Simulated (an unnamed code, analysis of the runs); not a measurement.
# Scatterers in a linear C chain, part 4 of 6

Aim: how strongly do single defects scatter electrons in this chain?

unnamed code; DFT PBE, plane waves, PAW; relaxation of a chain's period (the session's first sound run).

So far, transmission at the energy nearest the Fermi level, one spin: step 5 (the open system, 17 atoms, defect S placed at the side, top …) 0.485.

## (7) Relaxing the junction, 16 atoms, defect one C replaced by Ag

This step: DFT PBE, plane waves, PAW; relaxation of a junction in a chain, ends held (unnamed code).

System of this step: linear C chain, one C replaced by Ag. The cell holds 16 atoms: 15 C and 1 Ag. Cell: a = 7.500 Å, b = 7.500 Å, c = 21.762 Å, α = 90.0°, β = 90.0°, γ = 90.0°. Regions: held atoms, 7 atoms (7 C); free atoms, 9 atoms (8 C and 1 Ag). Vacuum lies along a and b. The structure's axis is c.

9 atoms at the defect are free to relax, while 7 stay where the perfect chain has them, so that the ends still repeat as a lead.

File input.yaml:

```yaml
crystal:
  lattice:
    - [7.5, 0.0, 0.0]
    - [0.0, 7.5, 0.0]
    - [0.0, 0.0, 21.7622488107]
  atoms:
    - { symbol: C, position: [0.5, 0.5, 0.0] }
    - { symbol: C, position: [0.5, 0.5, 0.058933043] }
    - { symbol: C, position: [0.5, 0.5, 0.117866087] }
    - { symbol: C, position: [0.5, 0.5, 0.17679913] }
    - { symbol: C, position: [0.5, 0.5, 0.235732173] }
    - { symbol: C, position: [0.5, 0.5, 0.294665216] }
    - { symbol: C, position: [0.5, 0.5, 0.35359826] }
    - { symbol: C, position: [0.5, 0.5, 0.412531303] }
    - { symbol: Ag, position: [0.5, 0.5, 0.5] }
    - { symbol: C, position: [0.5, 0.5, 0.587468697] }
    - { symbol: C, position: [0.5, 0.5, 0.64640174] }
    - { symbol: C, position: [0.5, 0.5, 0.705334784] }
    - { symbol: C, position: [0.5, 0.5, 0.764267827] }
    - { symbol: C, position: [0.5, 0.5, 0.82320087] }
    - { symbol: C, position: [0.5, 0.5, 0.882133913] }
    - { symbol: C, position: [0.5, 0.5, 0.941066957] }
kpoints:
  mp_grid: { grid: [1, 1, 3] }
scf:
  occupations: { method: fermi_dirac, width: 0.05 }
hamiltonian:
  xc: pbe
relax:
  constraints: [{ sites: [0, 1, 2, 3, 13, 14, 15] }]
  f_tol: 0.03
  max_steps: 40
```

Launch:

```sh
> dft run input.yaml --threads 4 --pin off --max-ram 8192MiB --backend cpu --events-out ev --progress --plain --runs-dir out
```

Numbers of over 12 decimals in the logs are rounded to 6 here.

Output:

```text
[...]
Crystal: 16 atoms, lattice volume = 1224.126 Å³
Basis set: ecut = 420 eV, 23945 PW (Γ), exchange–correlation on 108×108×300 points (8 copies of the dense FFT grid, shifted against one another)
Bands: 56, of which v1, the nominal top of the filled ones, is band 40 counted from 1 (39 counted from 0)
Symmetry: 16 space group operations
[...]
k-points: 2 of 3
[...]
SCF iter   1: F=—  HF=-11336.797516 eV  |F-HF|=—  |Δ(HF+E_count)|=         —  Δρ=4.60e-3  dr2=6.67e-1  ethr=1.77e-3  ⟨swp⟩=8.0  Hψ=550  notcnv=0  defer=7
[...]
SCF iter   8: F=-11336.725151 eV  HF=-11336.725150 eV  |F-HF|=1.53e-6  |Δ(HF+E_count)|=   1.66e-5  Δρ=2.62e-5  dr2=1.02e-5  ethr=2.85e-8  ⟨swp⟩=5.0  Hψ=363  notcnv=0
SCF 1 converged in 8 iterations: F = -11336.725151 eV  dr2 = 1.02e-5
[...]
relax step   1: F+E_penalty+E_count = -11336.72515144 eV  Δ(F+E_penalty+E_count) = +0.000e0 eV  max|allowed force component| = 2.809e0 eV/Å  Δτ_max = 0.0000 Å  (8 SCF iters, dr2 threshold 2.25e-5 eV, accepted)
[...]
SCF iter   7: F=-11336.870543 eV  HF=-11336.870552 eV  |F-HF|=9.06e-6  |Δ(HF+E_count)|=   2.34e-6  Δρ=3.50e-5  dr2=3.02e-5  ethr=1.27e-7  ⟨swp⟩=3.0  Hψ=374  notcnv=0
SCF 2 converged in 7 iterations: F = -11336.870543 eV  dr2 = 3.02e-5
relax step   2: F+E_penalty+E_count = -11336.87054278 eV  Δ(F+E_penalty+E_count) = -1.454e-1 eV  max|allowed force component| = 1.039e0 eV/Å  Δτ_max = 0.0300 Å  (7 SCF iters, dr2 threshold 1.00e-4 eV, accepted)
SCF iter   1: F=—  HF=-11336.898747 eV  |F-HF|=—  |Δ(HF+E_count)|=         —  Δρ=1.46e-3  dr2=5.33e-2  ethr=2.51e-4  ⟨swp⟩=4.5  Hψ=280  notcnv=0  defer=15
[...]
SCF iter   7: F=-11336.888954 eV  HF=-11336.888956 eV  |F-HF|=1.47e-6  |Δ(HF+E_count)|=   9.75e-7  Δρ=2.20e-5  dr2=8.71e-6  ethr=8.55e-8  ⟨swp⟩=4.0  Hψ=336  notcnv=0
SCF 3 converged in 7 iterations: F = -11336.888954 eV  dr2 = 8.71e-6
relax step   3: F+E_penalty+E_count = -11336.88895436 eV  Δ(F+E_penalty+E_count) = -1.841e-2 eV  max|allowed force component| = 7.831e-2 eV/Å  Δτ_max = 0.0118 Å  (7 SCF iters, dr2 threshold 6.75e-5 eV, accepted)
SCF iter   1: F=—  HF=-11336.889584 eV  |F-HF|=—  |Δ(HF+E_count)|=         —  Δρ=1.24e-4  dr2=4.62e-4  ethr=4.04e-6  ⟨swp⟩=3.0  Hψ=173  notcnv=0  defer=15
[...]
SCF iter   7: F=-11336.889081 eV  HF=-11336.889081 eV  |F-HF|=2.39e-8  |Δ(HF+E_count)|=   5.56e-8  Δρ=1.87e-6  dr2=9.67e-8  ethr=1.27e-10  ⟨swp⟩=3.5  Hψ=445  notcnv=0
SCF 4 converged in 7 iterations: F = -11336.889081 eV  dr2 = 9.67e-8
relax step   4: F+E_penalty+E_count = -11336.88908134 eV  Δ(F+E_penalty+E_count) = -1.270e-4 eV  max|allowed force component| = 1.086e-2 eV/Å  Δτ_max = 0.0008 Å  (7 SCF iters, accepted)
SCF converged after 7 iterations
Free energy (F): -11336.889081 eV
[...]
Internal energy: -11336.798516 eV  (E = F + TS)
E sigma→0 (E₀):  -11336.843799 eV
Entropy (-TS):   -0.090565 eV (-5.660 meV/atom)
Fermi energy:    -3.714080 eV
[...]
--- Forces (eV/Å), atoms counted from 1 ---
  atom   1  C      0.00000000     0.00000000     0.00000000
  atom   2  C      0.00000000     0.00000000    -0.40676714
  atom   3  C      0.00000000     0.00000000     0.88560216
  atom   4  C      0.00000000     0.00000000    -1.41622808
  atom   5  C     -0.00000000     0.00000000    -0.00246431
  atom   6  C      0.00000000     0.00000000     0.01086155
  atom   7  C      0.00000000     0.00000000     0.00614350
  atom   8  C      0.00000000     0.00000000    -0.00992707
  atom   9  Ag     0.00000000     0.00000000     0.00000000
  atom  10  C      0.00000000     0.00000000     0.00992707
  atom  11  C      0.00000000     0.00000000    -0.00614350
  atom  12  C      0.00000000     0.00000000    -0.01086155
  atom  13  C     -0.00000000     0.00000000     0.00246431
  atom  14  C      0.00000000     0.00000000     1.41622808
  atom  15  C      0.00000000     0.00000000    -0.88560216
  atom  16  C      0.00000000     0.00000000     0.40676714
  max |Σ_I F_I| component: 2.02e-28 eV/Å
--- Relaxed structure (4 steps of the walk, 4 accepted, 0 SCFs on fresh bases) ---
  F+E_penalty+E_count = -11336.88908134 eV   max|allowed force component| = 1.086e-2 eV/Å
  atoms:
    - { symbol: C, position: [0.5, 0.5, 0.0] }
    - { symbol: C, position: [0.5, 0.5, 0.058933] }
    - { symbol: C, position: [0.5, 0.5, 0.117866] }
    - { symbol: C, position: [0.5, 0.5, 0.17679913] }
    - { symbol: C, position: [0.5, 0.5, 0.235798] }
    - { symbol: C, position: [0.5, 0.5, 0.293428] }
    - { symbol: C, position: [0.5, 0.5, 0.353212] }
    - { symbol: C, position: [0.5, 0.5, 0.410638] }
    - { symbol: Ag, position: [0.5, 0.5, 0.500000] }
    - { symbol: C, position: [0.5, 0.5, 0.589362] }
    - { symbol: C, position: [0.5, 0.5, 0.646788] }
    - { symbol: C, position: [0.5, 0.5, 0.706572] }
    - { symbol: C, position: [0.5, 0.5, 0.764202] }
    - { symbol: C, position: [0.5, 0.5, 0.823201] }
    - { symbol: C, position: [0.5, 0.5, 0.882133913] }
    - { symbol: C, position: [0.5, 0.5, 0.941066957] }
```

Elapsed: 10 s, on 4 threads of Arm Neoverse V1, shared host; peak memory 1.2 GiB.

Relaxation path:

| step | energy less that of the first step (eV) | largest force component (eV/Å) |
| --- | --- | --- |
| 1 | 0.0000 | 2.8094 |
| 2 | -0.1454 | 1.0393 |
| 3 | -0.1638 | 0.0783 |
| 4 | -0.1639 | 0.0109 |

Forces are held to the 16 operations that the run works with; a distortion that breaks them can't arise in this run.

The atoms that moved most (Å):

| atom | dx | dy | dz | length |
| --- | --- | --- | --- | --- |
| C8 | 0.000 | 0.000 | -0.041 | 0.041 |
| C10 | 0.000 | 0.000 | 0.041 | 0.041 |
| C6 | 0.000 | 0.000 | -0.027 | 0.027 |
| C12 | 0.000 | 0.000 | 0.027 | 0.027 |
| C7 | 0.000 | 0.000 | -0.008 | 0.008 |
| C11 | 0.000 | 0.000 | 0.008 | 0.008 |

This step gave:

```
energy at zero smearing : -11336.8438 eV
```

The largest force component on a free atom ends at 0.011 eV/Å, under the limit of 0.03. Ag ends nearest to C at 1.94 Å and C at 1.94 Å.

## (8) Transmission, 16 atoms, defect one C replaced by Ag

This step: DFT PBE, plane waves, PAW; transmission of a junction in a chain (unnamed code).

The transmission is computed for this geometry in the same way.

File input.yaml:

```yaml
crystal:
  lattice:
    - [7.5, 0.0, 0.0]
    - [0.0, 7.5, 0.0]
    - [0.0, 0.0, 21.7622488107]
  atoms:
    - { symbol: C, position: [0.5, 0.5, 0.0] }
    - { symbol: C, position: [0.5, 0.5, 0.058933043] }
    - { symbol: C, position: [0.5, 0.5, 0.117866087] }
    - { symbol: C, position: [0.5, 0.5, 0.17679913] }
    - { symbol: C, position: [0.5, 0.5, 0.2357975331] }
    - { symbol: C, position: [0.5, 0.5, 0.2934278405] }
    - { symbol: C, position: [0.5, 0.5, 0.3532116305] }
    - { symbol: C, position: [0.5, 0.5, 0.4106375439] }
    - { symbol: Ag, position: [0.5, 0.5, 0.5] }
    - { symbol: C, position: [0.5, 0.5, 0.5893624561] }
    - { symbol: C, position: [0.5, 0.5, 0.6467883695] }
    - { symbol: C, position: [0.5, 0.5, 0.7065721595] }
    - { symbol: C, position: [0.5, 0.5, 0.7642024669] }
    - { symbol: C, position: [0.5, 0.5, 0.82320087] }
    - { symbol: C, position: [0.5, 0.5, 0.882133913] }
    - { symbol: C, position: [0.5, 0.5, 0.941066957] }
kpoints:
  mp_grid: { grid: [1, 1, 6] }
scf:
  occupations: { method: fermi_dirac, width: 0.05 }
hamiltonian:
  xc: pbe
output:
  transmission:
    e_range: [-2, 2]
    de: 0.035
    kmesh: [1, 1]
    reduced_basis: true
    leads: [[15, 0]]
  dos: { projected: true, e_range: [-4, 3] }
  write_potential: true
  write_density: true
  volumetric_format: npy
```

Output:

```text
[...]
Crystal: 16 atoms, lattice volume = 1224.126 Å³
Basis set: ecut = 420 eV, 23945 PW (Γ)
Bands: 56, of which v1, the nominal top of the filled ones, is band 40 counted from 1 (39 counted from 0)
Symmetry: 16 space group operations
[...]
k-points: 4 of 6
[...]
SCF iter   1: F=—  HF=-11336.982292 eV  |F-HF|=—  |Δ(HF+E_count)|=         —  Δρ=4.74e-3  dr2=6.96e-1  ethr=1.77e-3  ⟨swp⟩=7.2  Hψ=1067  notcnv=0  defer=21
[...]
SCF iter  12: F=-11336.902816 eV  HF=-11336.902816 eV  |F-HF|=6.62e-9  |Δ(HF+E_count)|=   1.51e-7  Δρ=1.26e-6  dr2=2.76e-8  ethr=1.27e-10  ⟨swp⟩=25.8  Hψ=1564  notcnv=0
SCF 1 converged in 12 iterations: F = -11336.902816 eV  dr2 = 2.76e-8
[...]
transmission: 28 of 168 steps passed
transmission: 56 of 168 steps passed
[...]
transmission: 168 of 168 steps passed
[...]
SCF converged after 12 iterations
Free energy (F): -11336.902816 eV
[...]
Internal energy: -11336.830679 eV  (E = F + TS)
E sigma→0 (E₀):  -11336.866748 eV
Entropy (-TS):   -0.072137 eV (-4.509 meV/atom)
Fermi energy:    -3.717550 eV
[...]
--- Band table (eV) ---
  k-point 0: bands = [... 36 lower, -5.1865, -4.9457, -4.9457, -3.4621, -3.4621, -2.3103, -2.3103, -0.3920, ... 12 higher]
  k-point 1: bands = [... 36 lower, -5.1865, -4.8623, -4.8623, -3.5376, -3.5376, -2.2290, -2.2290, -0.5277, ... 12 higher]
  k-point 2: bands = [... 36 lower, -5.1865, -4.7068, -4.7068, -3.6876, -3.6876, -2.0653, -2.0653, -0.7548, ... 12 higher]
  k-point 3: bands = [... 36 lower, -5.1865, -4.6262, -4.6262, -3.7677, -3.7677, -1.9772, -1.9772, -0.8644, ... 12 higher]
--- Transmission ---
  basis      : 497 plane waves across, 28 finite elements along
  points     : 1, standing for a mesh of 1 x 1
[...]
filled         : 159.2 meV over the level at which it is neutral
    channels       : 2.000000e0 a spin
[...]
junction   : crystal 0 to crystal 0, 0.11 to 20.59 Å
    transmission   : 2.670345e-1 a spin
[...]
conductance    : 3.6711e13 S/m² at 300 K (3.6701e13 on every other energy)
[...]
resistance     : 2.3610e-2 Ω µm² beyond half of each lead's own
```

Run time: 19 s. Hardware: 4 threads; peak memory 1.8 GiB.

This step gave:

- energy at zero smearing: -11336.8667 eV
- transmission at the energy nearest the Fermi level, one spin: 0.2670
- step of the lead's Hamiltonian: 28 meV
- conductance of the junction: 0.2665 G₀

The transmission, one spin by energy, zero at the Fermi level:

```csv
energy (eV),"transmission, one spin"
-2.000,0.469
-1.895,0.460
-1.790,0.452
-1.685,0.445
-1.615,0.440
-1.510,0.434
-1.405,0.429
-1.300,0.422
-1.195,0.415
-1.090,0.407
-0.985,0.398
-0.915,0.391
-0.810,0.379
-0.705,0.366
-0.600,0.352
-0.495,0.337
-0.390,0.321
-0.285,0.306
-0.215,0.296
-0.110,0.281
-0.005,0.267
0.100,0.254
0.205,0.243
0.310,0.233
0.415,0.224
0.485,0.219
0.590,0.213
0.695,0.208
0.800,0.204
0.905,0.202
1.010,0.201
1.115,0.202
1.185,0.203
1.290,0.205
1.395,0.209
1.500,0.215
1.605,0.222
1.710,0.230
1.815,0.239
1.885,0.246
```

The open channels of the lead, one spin stays at 2 for energy from -2 to 1.99 eV.

Projected DOS an atom over height of the atomic layer and energy from the Fermi level. Layers: C C C C C C C C Ag C C C C C C C (hydrogen named only where alone); broadened by a Gaussian of 0.15 eV, since few k-points sample the long cell.

Ten even steps from '0' (0.0 states/eV) to '9' (9.9 states/eV), each cell a mean:
```
0000000000000000
0000000000000000
0000000000000000
0000000000000000
0000000000000000
0000000000000000
0000000000000000
0000000000000000
0000000000000000
0000000000000000
0000000000000000
0000000030000000
0000000020000000
0000000000000000
0000000000000000
0000000000000000
0000000000000000
0000000030000000
0000000090000000
0000000131000000
0000000212000000
0000000010000000
```
Columns: height of the atomic layer (Å) from 0 to 20.5 (not evenly spaced); rows upwards: energy from the Fermi level (eV) from -3.98 to 1.47.

The conductance is 0.267 G₀, with 2 channels a spin open in the lead. The lead's Hamiltonian steps by 28.0 meV, which the program calls too much for a lead. The largest term of the program's error estimate is 8 %.

## (9) Landauer integrals, 16 atoms

This step: Landauer integrals over the computed T(E), interpolated linearly between its energies (analysis of the runs above).

This step gave:

- conductance at 300 K, interpolated from T(E): 0.2665 G₀
- thermopower at 300 K: 3.464 μV/K
- Lorenz number over L0: 1.000

T(E) held rigid; rough near sharp steps of T(E). Table of conductance at 300 K by shift of the leads' level:

shift of the leads' level (eV), conductance at 300 K (G₀) and a bar from the least value:
```
    -1.65      0.442 ##############################
    -1.55      0.437 #############################
    -1.45      0.431 #############################
    -1.40      0.428 ############################
    -1.30      0.422 ###########################
    -1.20      0.416 ###########################
    -1.10      0.408 ##########################
    -1.05      0.404 #########################
    -0.95      0.395 ########################
    -0.85      0.384 #######################
    -0.75      0.372 #####################
    -0.65      0.359 ####################
    -0.60      0.352 ###################
    -0.50      0.337 #################
    -0.40      0.323 ###############
    -0.30      0.308 #############
    -0.20      0.294 ###########
    -0.15      0.286 ###########
    -0.05      0.273 #########
     0.05      0.260 #######
     0.15      0.249 ######
     0.20      0.243 #####
     0.30      0.234 ####
     0.40      0.225 ###
     0.50      0.218 ##
     0.60      0.212 #
     0.65      0.210 #
     0.75      0.206 #
     0.85      0.203 
     0.95      0.202 
     1.05      0.201 
     1.10      0.202 
     1.20      0.203 
     1.30      0.206 #
     1.40      0.210 #
     1.45      0.212 #
     1.55      0.218 ##
     1.65      0.225 ###
```

T(E) held rigid; rough near sharp steps of T(E). The thermopower at 300 K by shift of the leads' level:

```csv
shift of the leads' level (eV),thermopower at 300 K (μV/K)
-1.65,1.01
-1.55,0.952
-1.40,0.978
-1.30,1.08
-1.20,1.24
-1.10,1.46
-0.95,1.87
-0.85,2.17
-0.75,2.48
-0.65,2.78
-0.50,3.16
-0.40,3.35
-0.30,3.48
-0.15,3.55
-0.05,3.51
0.05,3.40
0.15,3.22
0.30,2.85
0.40,2.54
0.50,2.19
0.65,1.60
0.75,1.19
0.85,0.757
0.95,0.321
1.10,-0.333
1.20,-0.761
1.30,-1.18
1.40,-1.58
1.55,-2.14
1.65,-2.48
```

The two levels move by half the bias each and T(E) is held rigid. The current from the zero-bias T(E) by bias:

| bias (V) | current from the zero-bias T(E) (μA) |
| --- | --- |
| 0.000 | 0 |
| 0.100 | 2.07 |
| 0.200 | 4.13 |
| 0.300 | 6.20 |
| 0.400 | 8.28 |
| 0.500 | 10.4 |
| 0.600 | 12.5 |
| 0.700 | 14.6 |
| 0.800 | 16.7 |
| 0.900 | 18.8 |
| 1.000 | 21.0 |
| 1.100 | 23.1 |
| 1.200 | 25.3 |
| 1.300 | 27.5 |
| 1.400 | 29.7 |
| 1.500 | 31.9 |
| 1.600 | 34.2 |
| 1.700 | 36.4 |
| 1.800 | 38.7 |
| 1.900 | 41.0 |
| 2.000 | 43.3 |

The thermopower is 3.46 μV/K. The Lorenz ratio is 1.00, where the Wiedemann-Franz law gives 1. Moving the level by up to 0.1 eV either way gives 3.3 to 3.5 μV/K.

[end of part 4 of 6]

[Logs are printed without paths, hosts, clocks, repeated set-up lines and the standing remarks that a program may print on its own settings, such as how far it seeks lower states.]

[Hosts, paths, dates, database ids (printed as entryN), source tags and the programs' standing remarks are cut or masked in the printed files.]
